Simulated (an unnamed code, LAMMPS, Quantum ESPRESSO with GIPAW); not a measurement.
# Si3B2Li10O14: predicting 7Li and 29Si parameters site by site

The model is a borosilicate glass of 29 atoms, Si3B2Li10O14, relaxed by DFT.

```
Si B Li O
1.0
     6.66137    0.00000    0.00000
     0.00000    6.66137    0.00000
     0.00000    0.00000    6.66137
Si B Li O
3 2 10 14
Direct
  0.07450 0.34007 0.30674
  0.38261 0.56887 0.99437
  0.74385 0.95421 0.68149
  0.65178 0.31463 0.17741
  0.42190 0.02756 0.96208
  0.19106 0.94749 0.19405
  0.02731 0.63154 0.74298
  0.68234 0.85632 0.16195
  0.94657 0.09881 0.95499
  0.11495 0.30262 0.69721
  0.76863 0.58446 0.44086
  0.22569 0.98817 0.66766
  0.62789 0.32373 0.74697
  0.48851 0.11648 0.39887
  0.36383 0.53032 0.47787
  0.40955 0.80593 0.06246
  0.56092 0.11425 0.11499
  0.50643 0.01914 0.75330
  0.22192 0.09421 0.94160
  0.03013 0.50217 0.48524
  0.30339 0.54463 0.76570
  0.58722 0.38251 0.37285
  0.85958 0.17047 0.69746
  0.85231 0.81416 0.85145
  0.19396 0.14447 0.40580
  0.70762 0.85812 0.45878
  0.60383 0.45889 0.01163
  0.22249 0.48042 0.15996
  0.87874 0.27396 0.17205
```

Atoms are numbered through the whole cell, in this order.

| atom | surroundings | further | mean bond (Å) | bridge angle (°) |
| --- | --- | --- | --- | --- |
| Si1 | Q2 | next 1 B, 1 Si | 1.653 | 152 |
| Si2 | Q3 | next 2 B, 1 Si | 1.642 | 143 |
| Si3 | Q1 | next 1 B | 1.654 | 128 |
| Li6 | Li[3] | - | 1.942 | - |
| Li7 | Li[3] | - | 1.896 | - |
| Li8 | Li[4] | - | 2.062 | - |
| Li9 | Li[4] | - | 1.934 | - |
| Li10 | Li[5] | - | 2.111 | - |
| Li11 | Li[3] | - | 1.862 | - |
| Li12 | Li[3] | - | 1.988 | - |
| Li13 | Li[4] | - | 2.147 | - |
| Li14 | Li[5] | - | 2.113 | - |
| Li15 | Li[4] | - | 2.113 | - |

Q: Estimate the NMR parameters of these atoms (PBE; GIPAW shieldings, PAW field gradients).

Reference lines, from the same functional and files: 7Li: δ = (88.01 − σ), zero at aqueous Li+, fitted to 7 measured sites in Li2CO3, Li2O, Li2S, Li2Si2O5, Li3PO4, LiF and SrLi2SiO4, with a scatter of 0.55 ppm (standard error over the points kept); 29Si: δ = (307.4 − σ) / 1.249, zero at TMS, fitted to 10 measured sites in Al2Si2O5(OH)4, Al2SiO5, BaSiO3, Li2Si2O5, LiAlSi2O6, Mg3Si4O10(OH)2, SiO2, SrLi2SiO4 and Zn4Si2O7(OH)2·H2O, with a scatter of 1.5 ppm (standard error over the points kept). Those crystals were relaxed in atoms and cell by the unnamed code on the PAW set used for this model (soft_2). The σ that goes into the lines is σ_iso plus the shape term of a spherical sample, 7.6 ppm here. The silicon line rests on four-coordinate oxides alone.

σ_iso holds no macroscopic shape term. C_Q is for 7Li.

| atom | σ_iso (ppm) | span (ppm) | δ_iso (ppm) | C_Q (MHz) | η_Q |
| --- | --- | --- | --- | --- | --- |
| Si1 | 409.8 | 71.8 | -88.1 | - | - |
| Si2 | 415.6 | 66.3 | -92.7 | - | - |
| Si3 | 387.8 | 102.7 | -70.5 | - | - |
| Li6 | 80.08 | 11.5 | 0.37 | -0.314 | 0.95 |
| Li7 | 79.61 | 20.7 | 0.84 | 0.444 | 0.97 |
| Li8 | 81.27 | 7.9 | -0.82 | 0.148 | 0.56 |
| Li9 | 79.19 | 10.3 | 1.25 | -0.178 | 0.44 |
| Li10 | 80.53 | 9.0 | -0.08 | -0.362 | 0.57 |
| Li11 | 78.90 | 16.3 | 1.55 | -0.516 | 0.24 |
| Li12 | 80.62 | 10.0 | -0.17 | -0.295 | 0.78 |
| Li13 | 80.84 | 12.1 | -0.39 | 0.270 | 0.70 |
| Li14 | 80.32 | 5.0 | 0.13 | -0.114 | 0.75 |
| Li15 | 81.00 | 12.9 | -0.55 | 0.388 | 0.75 |

The 7Li shift falls as the mean bond lengthens (correlation -0.82 over 10 atoms). The mean 29Si shift falls with the number of bridging anions, by 5 to 18 ppm per bridge from Q1 to Q3, the order on which Qn assignments rest, though with so few atoms angles weigh in as well. A cell this small, quenched at 50 K/ps, samples local units but gives no reliable shares of them. Strain and the lack of motion tend to raise the couplings of tetrahedral and modifier sites above measured ones. The cell's shape was held, which leaves principal stresses that differ by up to 5.6 GPa. The response used a single k-point, (¼, ¼, ¼). In tests on three oxide cells of about 25 atoms that left errors of 1 to 3.5 ppm on Si and Al, under 1 ppm on B, Li and H and 5 to 12 ppm on O (r.m.s., against a shifted 2×2×2 mesh); other nuclei were not tested. Spans missed by up to 10 ppm on Si and Al and by tens of ppm on O, so none are given for anions.

Measured cost of this study's runs, whether or not they are used above (PBE, Li10Si3B2O14, 29 atoms, k-mesh 1×1×1, cutoff 50 Ry), all on 4 MPI ranks of Arm Neoverse V2, shared host:

| program | run | wall time |
| --- | --- | --- |
| Quantum ESPRESSO's pw.x | SCF | 48 s |
| Quantum ESPRESSO's gipaw.x | NMR shieldings | 5.4 min |

Each time is that of one step. Some steps read the files of earlier runs, which need not all be listed here.

[Logs are printed without paths, hosts, clocks, repeated set-up lines and the standing remarks that a program may print on its own settings, such as how far it seeks lower states.]

[Hosts, paths, dates, database ids (printed as entryN), source tags and the programs' standing remarks are cut or masked in the printed files.]

[Where a shifted k mesh is named, it is that of the shielding runs; field gradients and relaxations by the unnamed code can have run on the unshifted mesh.]

[This study's Quantum ESPRESSO runs used a patched development version (8.0dev).]
